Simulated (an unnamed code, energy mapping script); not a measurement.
# Spin model of MnSe in the rock-salt structure from collinear orders

How strongly do the moments of MnSe in the rock-salt structure couple under PBE+U (5.6 eV)? The plan is to run several orders and fit a Heisenberg model.

Main program and level: unnamed code; PBE with U = 5.6 eV on Mn d, ortho-atomic projectors; plane waves, U on orthogonalised atomic orbitals unless named otherwise, collinear spin, no spin–orbit coupling.

### Step 1. Starting point

The structure is cubic, space group Fm-3m (No. 225). Conventional cell: a = 5.481 Å, b = 5.481 Å, c = 5.481 Å, α = 90.00°, β = 90.00°, γ = 90.00°. Nearest to Mn lie 6 Se at 2.74 Å. Se has 6 Mn at 2.74 Å nearest. rocksalt prototype, lattice guessed from radii. Farther neighbours and most contacts between anions are not listed.

As a file:

```cif
data_structure
_symmetry_space_group_name_H-M 'Fm-3m'
_symmetry_Int_Tables_number 225
_cell_length_a 5.4812
_cell_length_b 5.4812
_cell_length_c 5.4812
_cell_angle_alpha 90.000
_cell_angle_beta 90.000
_cell_angle_gamma 90.000
_cell_volume 164.68
loop_
_atom_site_label
_atom_site_type_symbol
_atom_site_symmetry_multiplicity
_atom_site_Wyckoff_symbol
_atom_site_fract_x
_atom_site_fract_y
_atom_site_fract_z
_atom_site_occupancy
Mn1 Mn 4 a 0.00000 0.00000 0.00000 1
Se1 Se 4 b 0.50000 0.00000 0.00000 1
```

This cell was built for the study (rocksalt prototype, lattice guessed from radii), not taken from an experiment; the compound need not form in this structure.

The cell was relaxed beforehand in the unnamed code under PBEsol with U = 4 eV on Mn d, ortho-atomic projectors, from parallel moments.

A Hubbard U penalises fractional filling of the shell. It raises the cost of virtual hops to the neighbours, so couplings that rest on such hops usually weaken.

### Step 2. A run to fix the orbital filling

A corrected shell can settle in several orbital fillings. One parallel run, with an occupation width a fifth wider than the orders use, therefore is to supply the occupation matrices. All orders start from them.

File input.yaml:

```yaml
crystal:
  lattice:
    - [0.0, 2.74061602, 2.74061602]
    - [2.74061602, 0.0, 2.74061602]
    - [2.74061602, 2.74061602, 0.0]
  atoms:
    - { symbol: Mn, position: [0.0, 0.0, 0.0], spin: 4.5 }
    - { symbol: Se, position: [0.5, 0.5, 0.5] }
magnetization:
  spin_polarized: true
kpoints:
  mp_grid: { grid: [7, 7, 7] }
hamiltonian:
  xc: pbe
  hubbard:
    sites: [{ species: Mn, l: d, u_eff: 5.6 }]
    projectors: ortho-atomic
scf:
  occupations: { method: fermi_dirac, width: 0.06 }
output:
  eigenvalues: true
```

Launch:

```console
> dft run input.yaml --threads 4 --pin off --max-ram 8192MiB --backend cpu --events-out ev --progress --plain --runs-dir out
```

Numbers of over 12 decimals in the logs are rounded to 6 here.

Output:

```text
Engine: dft, aarch64-unknown-linux-gnu
Pseudopotentials: kind: paw
Pseudopotential: Mn, paw, valence charge 15, recommended cutoff 420 eV (normal), Mn.paw
Pseudopotential: Se, paw, valence charge 16, recommended cutoff 420 eV (normal), Se.paw
Functional definition: PBE
  parameter kappa = 0.804
  parameter beta = 0.066725
  exchange = pbe_x(kappa = kappa, mu = beta*pi^2/3)
  correlation = pbe_c(beta = beta)
Crystal: 2 atoms, lattice volume = 41.169 Å³
Basis set: ecut = 420 eV, 821 PW (Γ)
Bands: 22, of which v1, the nominal top of the filled ones, is band 16 counted from 1 (15 counted from 0)
Symmetry: 48 space group operations
Space group: Fm-3m (ITA 225), of the structure as read, at distance tolerance 3.5e-5 Å
Magnetic group: BNS 225.116 (UNI 1618), of the structure as read, at distance tolerance 3.5e-5 Å
k-points: 20 of 343
Non-local potential: Mn, projectors of the file, l = 0: 3, l = 1: 2, l = 2: 3, l = 3: 1
Non-local potential: Se, projectors of the file, l = 0: 2, l = 1: 2, l = 2: 3, l = 3: 1
PAW form: soft (Blöchl's): semilocal exchange-correlation on the pseudo side does not see the compensation charge
PAW one-centre angular grid: Mn, 590 points (default); XC on 64 Gauss nodes
PAW one-centre angular grid: Se, 590 points (default); XC on 64 Gauss nodes
Initial density: superposition of atomic densities (chi_scale 0.1, normalization cell, long waves kept (reshape's long-wave potential 0.00 eV rms))
Starting moments: Σ|m| = 4.5 μB on 1 of 2 sites
Initial wavefunctions: pseudopotential atomic-orbital guess
Functional: x = pbe(κ = 0.804, μ = 0.219515), c = pbe(β = 0.066725)
SCF iter   1: F=—  HF=-9368.591155 eV  |F-HF|=—  |Δ(HF+E_count)|=         —  Δρ=7.68e-2 (↑7.68e-2 ↓6.10e-2)  dr2=7.63e0  dr2_m=7.33e-2  M=4.654 μB ∫|m|=4.659 μB  β_m=1.00  ethr=3.10e-3  ⟨swp⟩=5.1  Hψ=3568  notcnv=0
preconditioner: auto → Kerker (q_TF=auto, 2.602 Å⁻¹)  [metal: Δε(μ)=0.079 eV  Ē_g=10.682 eV  σ=0.060 eV  W_gap=0.31  n_scr=14 (ndim 8)  ℏωp=20.9 eV  f_vac=0.000  D(μ)=1.46/eV (n_scr^D=14)]
spin=Collinear: Kerker preconditioning applied to the charge; magnetization (m = ρ↑ − ρ↓) channel mixes plain (no charge-response kernel on spin).
SCF iter   2: F=—  HF=-9367.743197 eV  |F-HF|=—  |Δ(HF+E_count)|=   8.48e-1  Δρ=4.54e-2 (↑4.54e-2 ↓1.59e-2)  dr2=8.99e-1  dr2_m=2.45e-1  M=5.000 μB ∫|m|=5.006 μB  β_m=1.00  ethr=3.10e-3  ⟨swp⟩=3.0  Hψ=2156  notcnv=0  defer=8
preconditioner: auto → none  [insulator: Δε(μ)=0.413 eV  Ē_g=10.757 eV  σ=0.060 eV  W_gap=0.92  n_scr=14 (ndim 8)  ℏωp=20.9 eV  f_vac=0.000  D(μ)=0.04/eV (n_scr^D=0)  ε∞_Penn≈4.8]
[...]
SCF iter   8: F=—  HF=-9367.626046 eV  |F-HF|=—  |Δ(HF+E_count)|=   9.09e-4  Δρ=1.82e-4 (↑1.60e-4 ↓1.82e-4)  dr2=1.79e-6  dr2_m=1.03e-5  M=5.000 μB ∫|m|=5.001 μB  β_m=0.64  ethr=2.20e-6  ⟨swp⟩=2.0  Hψ=1723  notcnv=0  defer=16
SCF iter   9: F=—  HF=-9367.626053 eV  |F-HF|=—  |Δ(HF+E_count)|=   6.92e-6  Δρ=6.27e-5 (↑6.27e-5 ↓6.19e-5)  dr2=7.76e-8  dr2_m=1.42e-6  M=5.000 μB ∫|m|=5.001 μB  β_m=0.82  ethr=3.23e-10  ⟨swp⟩=4.2  Hψ=3613  notcnv=0
iter 10 met the thresholds in force, and the SCF goes on: an eigenvalue changes by 1.05 meV, over its tolerance of 0.50 meV (output.eigenvalues, Limitations)
SCF iter  10: F=-9367.626055 eV  HF=-9367.626055 eV  |F-HF|=2.85e-8  |Δ(HF+E_count)|=   1.28e-6  Δρ=6.91e-6 (↑6.91e-6 ↓3.31e-6)  dr2=7.46e-9  dr2_m=8.02e-9  M=5.000 μB ∫|m|=5.001 μB  β_m=0.76  ethr=2.50e-10  ⟨swp⟩=4.0  Hψ=3089  notcnv=0
SCF iter  11: F=-9367.626055 eV  HF=-9367.626055 eV  |F-HF|=3.17e-9  |Δ(HF+E_count)|=   8.41e-9  Δρ=2.26e-6 (↑2.26e-6 ↓9.83e-7)  dr2=2.45e-9  dr2_m=7.55e-10  M=5.000 μB ∫|m|=5.001 μB  ethr=2.41e-11  ⟨swp⟩=1.6  Hψ=2609  notcnv=0
SCF 1 converged in 11 iterations: F = -9367.626055 eV  dr2 = 2.45e-9
[...]
SCF converged after 11 iterations
an eigenvalue changed by more than its tolerance at an iteration that met the thresholds in force, so the SCF went on 1 time: the last check found none over its tolerance
Magnetization: 5.0000 μB (18.0000 up, 13.0000 down)
Absolute magnetization: 5.0001 μB (∫|ρ↑−ρ↓|, with the PAW one-centre terms)
Spin contamination: 0.0159 ħ² per cell (⟨S²⟩ above its minimum at these occupations)
Per-site moments (μB) at R_I (Å): [(4.624682, 1.13050410825), (0.045033, 1.13050410825)]
Free energy (F): -9367.626055 eV
Harris-Foulkes:  -9367.626055 eV  (|F-HF|=3.17e-9)
Internal energy: -9367.625584 eV  (E = F + TS)
E sigma→0 (E₀):  -9367.625819 eV
Entropy (-TS):   -0.000470 eV (-0.235 meV/atom)
Fermi energy:    10.896376 eV
--- Per-component energies (eV) ---
  E_band       = -672.144558
  E_kinetic    = 416.050022
  E_local      = -4445.832505  (includes V_loc(G=0)·N_el)
  E_nonlocal   = -343.112058
  E_hartree    = 2021.400647
  E_xc         = -215.170421
  E_vxc        = -240.006480  (∫ρ·V_xc dr)
  E_hubbard    = 0.642858  (on-site DFT+U / exact-exchange correction)
  E_vhub       = -13.325831  (the Hubbard potential's part of the band-sum identity)
  E_paw        = -3217.750956  (= ΣΔE_a)
  E_vpaw       = -88.721541  (= ΣTr[D̂ρ^β])
  E_aug_tail   = -0.000599  (compensation charges beyond the density's cutoff)
  E_ewald      = -3583.852573
  E_smearing   = -0.000470  (= −TS)
  E_closure    = -0.000000  (closes the sum)
  Σ components = -9367.626055   (vs F -9367.626055, Δ=0.00e0)
--- Band table (eV; the first three rows and the last of 40) ---
  k-point 0 ↑: bands = [... 12 lower, 3.9434, 4.0269, 4.0269, 9.6300, 9.6300, 9.6300, 11.7151, 18.9988, ... 2 higher]
  k-point 1 ↑: bands = [... 12 lower, 3.9021, 4.0207, 4.0207, 8.1832, 9.8023, 9.8023, 13.0909, 17.6636, ... 2 higher]
  k-point 2 ↑: bands = [... 12 lower, 3.6876, 4.1498, 4.1498, 6.5556, 10.2037, 10.2037, 13.8183, 16.8967, ... 2 higher]
  k-point 19 ↓: bands = [... 12 lower, 7.7510, 13.1781, 13.7598, 14.0014, 14.1111, 14.4265, 15.9270, 17.7592, ... 2 higher]
Occupation matrices written to <dir>
```

The job ended after 1.8 s (4 threads of Arm Neoverse N1, shared host; peak memory 0.32 GiB).

Reading the cycles: dr2 is the Hartree energy of the density residual (eV), the measure of convergence; HF is the Harris–Foulkes estimate of the energy, which meets the free energy F at convergence.

Read from the output:

```yaml
final_state: ferromagnetic
electrons_in_the_corrected_shells: 5.218 e
largest_moment: 4.625 μB
```

### Step 3. Parallel start in cell A (4 atoms)

The parallel order is the zero of energy for this cell and mesh.

File input.yaml:

```yaml
crystal:
  lattice:
    - [0.0, -2.74061602, -2.74061602]
    - [-2.74061602, 0.0, -2.74061602]
    - [2.74061602, 2.74061602, -5.48123204]
  atoms:
    - { symbol: Mn, position: [0.5, 0.5, 0.5], spin: 4.5 }
    - { symbol: Mn, position: [0.0, 0.0, 0.0], spin: 4.5 }
    - { symbol: Se, position: [0.75, 0.75, 0.75] }
    - { symbol: Se, position: [0.25, 0.25, 0.25] }
magnetization:
  spin_polarized: true
kpoints:
  mp_grid: { grid: [7, 7, 7] }
hamiltonian:
  xc: pbe
  hubbard:
    sites:
      - { species: Mn, l: d, u_eff: 5.6 }
      - { site: 0, l: d, u_eff: 5.6, starting_ns: [{ spin: up, occupation_matrix: mn1_major }, { spin: down, occupation_matrix: mn1_minor }] }
      - { site: 1, l: d, u_eff: 5.6, starting_ns: [{ spin: up, occupation_matrix: mn1_major }, { spin: down, occupation_matrix: mn1_minor }] }
    projectors: ortho-atomic
    occupation_matrices:
      mn1_major:
        matrix:
          - [0.995, 0.0, 0.0, 0.0, 0.0]
          - [0.0, 0.999, 0.0, 0.0, 0.0]
          - [0.0, 0.0, 0.999, 0.0, 0.0]
          - [0.0, 0.0, 0.0, 0.995, 0.0]
          - [0.0, 0.0, 0.0, 0.0, 0.999]
      mn1_minor:
        matrix:
          - [0.089, 0.0, 0.0, 0.0, 0.0]
          - [0.0, 0.018, 0.0, 0.0, 0.0]
          - [0.0, 0.0, 0.018, 0.0, 0.0]
          - [0.0, 0.0, 0.0, 0.089, 0.0]
          - [0.0, 0.0, 0.0, 0.0, 0.018]
scf:
  occupations: { method: fermi_dirac, width: 0.05 }
output:
  eigenvalues: true
```

Output:

```text
[...]
Crystal: 4 atoms, lattice volume = 82.339 Å³
Basis set: ecut = 420 eV, 1617 PW (Γ)
Bands: 43, of which v1, the nominal top of the filled ones, is band 31 counted from 1 (30 counted from 0)
Symmetry: 24 space group operations
[...]
k-points: 44 of 343
[...]
Starting moments: Σ|m| = 9 μB on 2 of 4 sites
[...]
SCF iter   1: F=—  HF=-18737.322591 eV  |F-HF|=—  |Δ(HF+E_count)|=         —  Δρ=7.69e-2 (↑7.69e-2 ↓6.12e-2)  dr2=1.50e1  dr2_m=1.75e-1  M=9.481 μB ∫|m|=9.495 μB  β_m=1.00  ethr=3.10e-3  ⟨swp⟩=5.6  Hψ=12774  notcnv=0  defer=10
[...]
SCF iter   2: F=—  HF=-18735.527657 eV  |F-HF|=—  |Δ(HF+E_count)|=    1.79e0  Δρ=4.52e-2 (↑4.52e-2 ↓1.55e-2)  dr2=1.77e0  dr2_m=4.83e-1  M=10.000 μB ∫|m|=10.012 μB  β_m=1.00  ethr=3.10e-3  ⟨swp⟩=2.9  Hψ=8453  notcnv=0  defer=224
[...]
spin=Collinear: Resta preconditioning applied to the charge; magnetization (m = ρ↑ − ρ↓) channel mixes plain (no charge-response kernel on spin).
SCF iter   3: F=—  HF=-18735.064910 eV  |F-HF|=—  |Δ(HF+E_count)|=   4.63e-1  Δρ=1.32e-2 (↑1.32e-2 ↓9.25e-3)  dr2=3.63e-1  dr2_m=1.31e-2  M=10.000 μB ∫|m|=10.008 μB  β_m=1.00  ethr=2.85e-3  ⟨swp⟩=2.3  Hψ=5503  notcnv=0  defer=232
[...]
SCF iter  12: F=-18735.254598 eV  HF=-18735.254598 eV  |F-HF|=3.67e-9  |Δ(HF+E_count)|=   1.20e-7  Δρ=1.13e-6 (↑1.03e-6 ↓1.13e-6)  dr2=5.16e-9  dr2_m=1.19e-11  M=10.000 μB ∫|m|=10.003 μB  ethr=1.61e-10  ⟨swp⟩=8.5  Hψ=12362  notcnv=0
SCF 1 converged in 12 iterations: F = -18735.254598 eV  dr2 = 5.16e-9
[...]
SCF converged after 12 iterations
Magnetization: 10.0000 μB (36.0000 up, 26.0000 down)
Absolute magnetization: 10.0003 μB (∫|ρ↑−ρ↓|, with the PAW one-centre terms)
[...]
Per-site moments (μB) at R_I (Å): [(4.624739, 1.130504), (4.624739, 1.13050410825), (0.044678, 1.130504), (0.044678, 1.13050410825)]
Free energy (F): -18735.254598 eV
[...]
Internal energy: -18735.254327 eV  (E = F + TS)
E sigma→0 (E₀):  -18735.254462 eV
Entropy (-TS):   -0.000271 eV (-0.068 meV/atom)
Fermi energy:    10.888343 eV
[...]
--- Specified on-site occupations, and those of the state reported ---
  electrons in the specified blocks: 10.4380 specified, 10.4367 found
  site 0 (l=d) ↑: largest change of an orbital's occupation 0.0003; electrons 4.9870 specified, 4.9860 found; spectral distance 0.0005
[...]
site 1 (l=d) ↓: largest change of an orbital's occupation 0.0002; electrons 0.2320 specified, 0.2324 found; spectral distance 0.0003
[...]
--- Band table (eV; the first three rows and the last of 88) ---
  k-point 0 ↑: bands = [... 27 lower, 4.0268, 4.2783, 4.2783, 5.7115, 9.6294, 9.6294, 9.6296, 10.6196, ... 8 higher]
  k-point 1 ↑: bands = [... 27 lower, 4.0086, 4.2616, 4.2616, 5.7926, 9.1095, 9.6746, 9.6746, 10.5621, ... 8 higher]
  k-point 2 ↑: bands = [... 27 lower, 4.0205, 4.2152, 4.2152, 6.0589, 8.1827, 9.8017, 9.8017, 10.4091, ... 8 higher]
  k-point 43 ↓: bands = [... 27 lower, 13.3141, 13.7848, 13.8626, 14.0391, 14.1002, 14.3208, 14.3276, 14.4144, ... 8 higher]
Occupation matrices written to <dir>
```

Run time: 9.1 s. Hardware: 4 threads; peak memory 0.57 GiB.

Spin moment in the sphere by atom:

| atom | spin moment in the sphere (μB) |
| --- | --- |
| Mn1 | 4.62 |
| Mn2 | 4.62 |
| Se3 | 0.04 |
| Se4 | 0.04 |

The run ends ferromagnetic.

### Step 4. Run 2 (compensated +−; cell A, 4 atoms)

This order reverses 6 of the 12 neighbours at 3.88 Å, 6 of the 6 neighbours at 5.48 Å and 12 of the 24 neighbours at 6.71 Å, counted for an average magnetic atom.

Changes to input.yaml since step 3:

```diff
@@ -7,3 +7,3 @@
     - { symbol: Mn, position: [0.5, 0.5, 0.5], spin: 4.5 }
-    - { symbol: Mn, position: [0.0, 0.0, 0.0], spin: 4.5 }
+    - { symbol: Mn, position: [0.0, 0.0, 0.0], spin: -4.5 }
     - { symbol: Se, position: [0.75, 0.75, 0.75] }
@@ -20,3 +20,3 @@
       - { site: 0, l: d, u_eff: 5.6, starting_ns: [{ spin: up, occupation_matrix: mn1_major }, { spin: down, occupation_matrix: mn1_minor }] }
-      - { site: 1, l: d, u_eff: 5.6, starting_ns: [{ spin: up, occupation_matrix: mn1_major }, { spin: down, occupation_matrix: mn1_minor }] }
+      - { site: 1, l: d, u_eff: 5.6, starting_ns: [{ spin: up, occupation_matrix: mn1_minor }, { spin: down, occupation_matrix: mn1_major }] }
     projectors: ortho-atomic
```

Output:

```text
[...]
Crystal: 4 atoms, lattice volume = 82.339 Å³
Basis set: ecut = 420 eV, 1617 PW (Γ)
Bands: 43, of which v1, the nominal top of the filled ones, is band 31 counted from 1 (30 counted from 0)
Symmetry: 12 space group operations
[...]
k-points: 44 of 343
[...]
Starting moments: Σ|m| = 9 μB on 2 of 4 sites
Starting magnetic order: antiferromagnet; a translation exchanges its spin sublattices: spin-degenerate at every k-point
[...]
the translation (0.5, 0.5, 0.5) carries every atom to within crystal.symmetry.tolerance of an atom of its element with the starting moment reversed, but both spin channels are solved: the dense FFT box has an odd point count along it
SCF iter   1: F=—  HF=-18737.652863 eV  |F-HF|=—  |Δ(HF+E_count)|=         —  Δρ=7.15e-2 (↑7.15e-2 ↓7.15e-2)  dr2=1.62e1  dr2_m=1.45e-1  M=0.000 μB ∫|m|=8.687 μB  β_m=1.00  ethr=3.10e-3  ⟨swp⟩=5.0  Hψ=12939  notcnv=0  defer=30
[...]
SCF iter  11: F=-18735.284030 eV  HF=-18735.284030 eV  |F-HF|=1.59e-8  |Δ(HF+E_count)|=   4.32e-7  Δρ=1.91e-6 (↑1.91e-6 ↓1.86e-6)  dr2=1.43e-8  dr2_m=6.25e-11  M=-0.000 μB ∫|m|=9.652 μB  ethr=1.61e-10  ⟨swp⟩=6.8  Hψ=14166  notcnv=0
SCF 1 converged in 11 iterations: F = -18735.284030 eV  dr2 = 1.43e-8
[...]
SCF converged after 11 iterations
Magnetization: -0.0000 μB (31.0000 up, 31.0000 down)
Absolute magnetization: 9.6565 μB (∫|ρ↑−ρ↓|, with the PAW one-centre terms)
[...]
Per-site moments (μB) at R_I (Å): [(4.558170, 1.130504), (-4.558171, 1.13050410825), (4.6842957424853626e-7, 1.130504), (4.6842957484400386e-7, 1.13050410825)]
Free energy (F): -18735.284030 eV
[...]
Internal energy: -18735.284030 eV  (E = F + TS)
E sigma→0 (E₀):  -18735.284030 eV
Fermi energy:    10.962273 eV
[...]
--- Specified on-site occupations, and those of the state reported ---
  electrons in the specified blocks: 10.4380 specified, 10.4897 found
[...]
--- Band table (eV; the first three rows and the last of 88) ---
  k-point 0 ↑: bands = [... 27 lower, 9.4175, 9.6723, 9.6723, 9.6733, 12.2359, 13.5933, 13.7654, 13.7654, ... 8 higher]
  k-point 1 ↑: bands = [... 27 lower, 9.2750, 9.2750, 9.8252, 9.8252, 12.6905, 13.4950, 13.7429, 13.7429, ... 8 higher]
  k-point 2 ↑: bands = [... 27 lower, 9.1027, 9.1027, 10.0213, 10.0213, 13.2498, 13.6350, 13.6795, 13.6795, ... 8 higher]
  k-point 43 ↓: bands = [... 27 lower, 7.1281, 7.4988, 8.7226, 8.9743, 12.8428, 13.5784, 13.9322, 13.9874, ... 8 higher]
Occupation matrices written to <dir>
```

Run time: 8.9 s. Hardware: 4 threads; peak memory 0.58 GiB; 34 s of CPU time.

Spin moment in the sphere by atom:

| atom | spin moment in the sphere (μB) |
| --- | --- |
| Mn1 | 4.56 |
| Mn2 | -4.56 |
| Se3 | 0.00 |
| Se4 | 0.00 |

The run ends antiferromagnetic, 14.78 meV a magnetic atom below the parallel order of its cell.

### Step 5. Parallel start in cell B (4 atoms)

The parallel order again, as the reference for this cell.

This run holds the same structure in another cell (c 6.713 → 5.481 Å, α 73.2 → 90.0°, β 73.2 → 90.0°, γ 60.0 → 90.0°).

File input.yaml:

```yaml
crystal:
  lattice:
    - [0.0, -2.74061602, -2.74061602]
    - [0.0, 2.74061602, -2.74061602]
    - [5.48123204, 0.0, 0.0]
  atoms:
    - { symbol: Mn, position: [0.5, 0.5, 0.5], spin: 4.5 }
    - { symbol: Mn, position: [0.0, 0.0, 0.0], spin: 4.5 }
    - { symbol: Se, position: [0.5, 0.5, 0.0] }
    - { symbol: Se, position: [0.0, 0.0, 0.5] }
magnetization:
  spin_polarized: true
kpoints:
  mp_grid: { grid: [6, 6, 4] }
hamiltonian:
  xc: pbe
  hubbard:
    sites:
      - { species: Mn, l: d, u_eff: 5.6 }
      - { site: 0, l: d, u_eff: 5.6, starting_ns: [{ spin: up, occupation_matrix: mn1_major }, { spin: down, occupation_matrix: mn1_minor }] }
      - { site: 1, l: d, u_eff: 5.6, starting_ns: [{ spin: up, occupation_matrix: mn1_major }, { spin: down, occupation_matrix: mn1_minor }] }
    projectors: ortho-atomic
    occupation_matrices:
      mn1_major:
        matrix:
          - [0.995, 0.0, 0.0, 0.0, 0.0]
          - [0.0, 0.999, 0.0, 0.0, 0.0]
          - [0.0, 0.0, 0.999, 0.0, 0.0]
          - [0.0, 0.0, 0.0, 0.995, 0.0]
          - [0.0, 0.0, 0.0, 0.0, 0.999]
      mn1_minor:
        matrix:
          - [0.089, 0.0, 0.0, 0.0, 0.0]
          - [0.0, 0.018, 0.0, 0.0, 0.0]
          - [0.0, 0.0, 0.018, 0.0, 0.0]
          - [0.0, 0.0, 0.0, 0.089, 0.0]
          - [0.0, 0.0, 0.0, 0.0, 0.018]
scf:
  occupations: { method: fermi_dirac, width: 0.05 }
output:
  eigenvalues: true
```

Output:

```text
[...]
Crystal: 4 atoms, lattice volume = 82.339 Å³
Basis set: ecut = 420 eV, 1611 PW (Γ)
Bands: 43, of which v1, the nominal top of the filled ones, is band 31 counted from 1 (30 counted from 0)
Symmetry: 32 space group operations
[...]
k-points: 30 of 144
[...]
Starting moments: Σ|m| = 9 μB on 2 of 4 sites
[...]
k-point 0 ↑: bands = [... 27 lower, 4.3688, 4.3688, 5.1032, 5.4169, 7.8654, 7.8654, 9.6294, 9.6294, ... 8 higher]
  k-point 1 ↑: bands = [... 27 lower, 4.1668, 4.2713, 4.2713, 6.7356, 8.1613, 8.1613, 8.6813, 9.4075, ... 8 higher]
  k-point 2 ↑: bands = [... 27 lower, 4.0963, 4.1085, 4.1085, 7.7485, 7.7485, 8.8182, 8.8182, 8.8182, ... 8 higher]
  k-point 29 ↓: bands = [... 27 lower, 13.1723, 13.9078, 13.9078, 13.9235, 13.9235, 13.9235, 13.9235, 14.4363, ... 8 higher]
Occupation matrices written to <dir>
[key lines of the parts left out:]
SCF converged after 12 iterations
Magnetization: 10.0000 μB (36.0000 up, 26.0000 down)
Free energy (F): -18735.252187 eV
Fermi energy:    10.770898 eV
```

Run time: 6.6 s. Hardware: 4 threads; peak memory 0.5 GiB.

The run ends ferromagnetic. For each magnetic atom its energy differs from the parallel run of the first cell by 1.45 meV, an error that one common reference would have brought in.

(Part 1 of 2 ends here.)

[Logs and program files are shortened in this print: banners, set-up blocks, solver, clock and traceback lines can be left out without a mark of their own.]

[Logs are printed without paths, hosts, clocks, repeated set-up lines and the standing remarks that a program may print on its own settings, such as how far it seeks lower states.]

[Hosts, paths, dates, database ids (printed as entryN), source tags and the programs' standing remarks are cut or masked in the printed files.]

[Where a cell is said to come from a database of computed structures, the database is the Materials Project.]
